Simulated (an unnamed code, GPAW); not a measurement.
# Cutoff, mesh and smearing for 1T-PdTe2 bilayer, AA, part 2 of 2

How do cutoff, mesh, smearing and the dipole layer change the work function of 1T-PdTe2 bilayer, AA?

GPAW 26.7.0 and the unnamed code; unnamed-code plane waves; layer without images along its normal, relaxation of atoms and in-plane cell, with D3(BJ) dispersion (the session's first sound run).

So far, upper work function (eV): step 3 (the slab's potential) 4.60; step 6 (cutoff 700 eV) 4.60; step 9 (k mesh 14×14) 4.64; step 10 (scheme methfessel-paxton, smearing 0.2 eV) 4.63.

### 11. The ladder

The runs compared:

| no. | run | upper work function (eV) | lower work function (eV) |
| --- | --- | --- | --- |
| 1 | pw | 4.599 | 4.608 |
| 2 | cutoff 700 | 4.600 | 4.609 |
| 3 | k mesh 14×14 | 4.638 | 4.647 |
| 4 | scheme Methfessel-Paxton of order 0 (Gaussian), smearing 0.2 | 4.631 | 4.640 |

### 12. Without the dipole layer

The dipole layer is taken out and the cell repeats along the normal.

The input, run.py:

```python
import json
import numpy as np
from ase import Atoms
from gpaw import GPAW, PW

slab = Atoms(
    ['Te', 'Pd', 'Te', 'Te', 'Pd', 'Te'],
    positions=[
        [1.99943, 1.15437, 7.00000],
        [0.00000, 0.00000, 8.41443],
        [-0.00000, 2.30874, 9.78550],
        [1.99943, 1.15437, 12.15893],
        [-0.00000, -0.00000, 13.53000],
        [-0.00000, 2.30874, 14.94443]],
    cell=[[3.99886, 0.0, -0.0], [-1.99943, 3.46311, -0.0], [-0.0, -0.0, 21.9444]],
    pbc=[True, True, True])

slab.calc = GPAW(mode=PW(400), xc='PBE', kpts={'size': (9, 9, 1), 'gamma': True},
                 occupations={'name': 'fermi-dirac', 'width': 0.05}, nbands='160%',
                 convergence={'density': 1e-05}, maxiter=200,
                 symmetry={'tolerance': 1e-3}, txt='slab.txt')
result = {}
energy = slab.get_potential_energy()
fermi = slab.calc.get_fermi_level()
v = slab.calc.get_electrostatic_potential().mean((0, 1)) - fermi
n = slab.calc.get_pseudo_density().mean((0, 1))
L = slab.cell[2, 2]
z = np.arange(len(v)) * L / len(v)
low, high = slab.positions[:, 2].min(), slab.positions[:, 2].max()
below, above = np.interp([low - 4.8, high + 4.8], z, v)
slopes = [np.interp(x, z, np.gradient(v, z)) for x in (low - 4.8, high + 4.8)]
eps = np.array([[slab.calc.get_eigenvalues(k, s) for k in range(len(slab.calc.get_ibz_k_points()))]
                for s in range(slab.calc.get_number_of_spins())]) - fermi
top, bottom = eps[eps < 0].max(), eps[eps > 0].min()
dipole = slab.get_dipole_moment()[2]
print(f'energy {energy:.4f} eV, Fermi level {fermi:.4f} eV, dipole {dipole:.5f} e A')
print(f'potential 4.8 A off the faces, from the Fermi level: lower {below:.4f} eV, upper {above:.4f} eV')
print(f'slope of the potential there: lower {slopes[0]:.5f}, upper {slopes[1]:.5f} eV/A')
print(f'nearest levels on the mesh: {top:.4f} and {bottom:.4f} eV')
print('magnetic moment', round(slab.get_magnetic_moment(), 3))
result.update(energy=energy, fermi=fermi, dipole=dipole, below=below, above=above, slopes=slopes, edges=[top, bottom],
              z=z.tolist(), v=v.tolist(), n=n.tolist(), positions=slab.positions.tolist(),
              forces=slab.get_forces(apply_constraint=False).tolist(), moments=slab.get_magnetic_moments().tolist())
json.dump(result, open('result.json', 'w'))
```

Command:

```sh
> OMP_NUM_THREADS=1 OPENBLAS_NUM_THREADS=1 python run.py
```

The run finished with changed settings (dipole = false and pbc_z = true); it serves as a test.

Side by side:

| quantity | this run | sound run | difference |
| --- | --- | --- | --- |
| upper work function (eV) | 4.6024 | 4.5988 | 0.00361 |
| lower work function (eV) | 4.6042 | 4.6078 | -0.00361 |

### 13. Side by side

Results are gathered.

This step: comparison of work functions, dipole (GPAW 26.7.0).

Ladder, by row:

| step | code | work function, upper (eV) | work function, lower (eV) | dipole (e Å) |
| --- | --- | --- | --- | --- |
| pw | GPAW | 4.599 | 4.608 | -5.02e-4 |
| ecut200 | GPAW | 4.585 | 4.594 | -5.02e-4 |
| ecut300 | GPAW | 4.592 | 4.601 | -5.02e-4 |
| ecut700 | GPAW | 4.6 | 4.609 | -5.02e-4 |
| k3 | GPAW | 4.55 | 4.559 | -5.03e-4 |
| k5 | GPAW | 4.558 | 4.567 | -5.02e-4 |
| k14 | GPAW | 4.638 | 4.647 | -5.02e-4 |
| smear | GPAW | 4.631 | 4.64 | -5.02e-4 |
| nodip | GPAW | 4.602 | 4.604 | -5.02e-4 |

### 14. A changed run

One more run, with changed settings.

This step: GPAW, PAW setups; slab in vacuum (GPAW 26.7.0).

Changes to run.py since step 12:

```diff
@@ -3,3 +3,3 @@
 from ase import Atoms
-from gpaw import GPAW, PW
+from gpaw import GPAW
 
@@ -15,7 +15,8 @@
     cell=[[3.99886, 0.0, -0.0], [-1.99943, 3.46311, -0.0], [-0.0, -0.0, 21.9444]],
-    pbc=[True, True, True])
+    pbc=[True, True, False])
 
-slab.calc = GPAW(mode=PW(400), xc='PBE', kpts={'size': (9, 9, 1), 'gamma': True},
+slab.calc = GPAW(mode='fd', h=0.4, xc='PBE', kpts={'size': (9, 9, 1), 'gamma': True},
                  occupations={'name': 'fermi-dirac', 'width': 0.05}, nbands='160%',
-                 convergence={'density': 1e-05}, maxiter=200,
+                 convergence={'density': 1e-05}, maxiter=75,
+                 poissonsolver={'dipolelayer': 'xy'},
                  symmetry={'tolerance': 1e-3}, txt='slab.txt')
```

The run finished. A setting was moved off its sound value on purpose, so it serves as a test and not as the result.

The fault put into the input: a grid far too coarse (mode = "fd" and h = 0.4).

The two runs compared:

| quantity | this run | sound run | difference |
| --- | --- | --- | --- |
| upper work function (eV) | 4.6376 | 4.5988 | 0.0388 |
| lower work function (eV) | 4.6467 | 4.6078 | 0.0389 |

The two runs differ clearly in the upper work function: 4.64 eV against 4.60 eV.

### 15. Results

```
work function, upper and lower face : 4.599 and 4.608 eV
dipole along the normal             : -5.0e-4 e Å, near the numerical noise
```

What this shows: With plane waves and PBE the work function is 4.60 eV on the upper face and 4.61 eV on the lower. The other smearing (Gaussian of 0.2 eV in place of Fermi-Dirac of 0.05) moves the two faces by 0.032 and 0.032 eV on the same mesh; a mesh is converged only for its smearing. Over the sound runs of the table the upper face's work function spans 4.599 (pw) to 4.638 eV (k14). The layers' spacing was relaxed with a D3(BJ) dispersion term, which the later single points do not need. The densest mesh tried gives 4.638 and 4.647 eV on the two faces, so the base mesh isn't converged. The small printed dipole stands for a step of 6.6 meV from the lower to the upper face, and the probes find -9.0 meV; values this small are near the numerical noise of both. The layer's cell and atoms come from the relaxation; spin-orbit coupling and temperature are left out.

[Logs are printed without paths, hosts, clocks, repeated set-up lines and the standing remarks that a program may print on its own settings, such as how far it seeks lower states.]

[Hosts, paths, dates, database ids (printed as entryN), source tags and the programs' standing remarks are cut or masked in the printed files.]
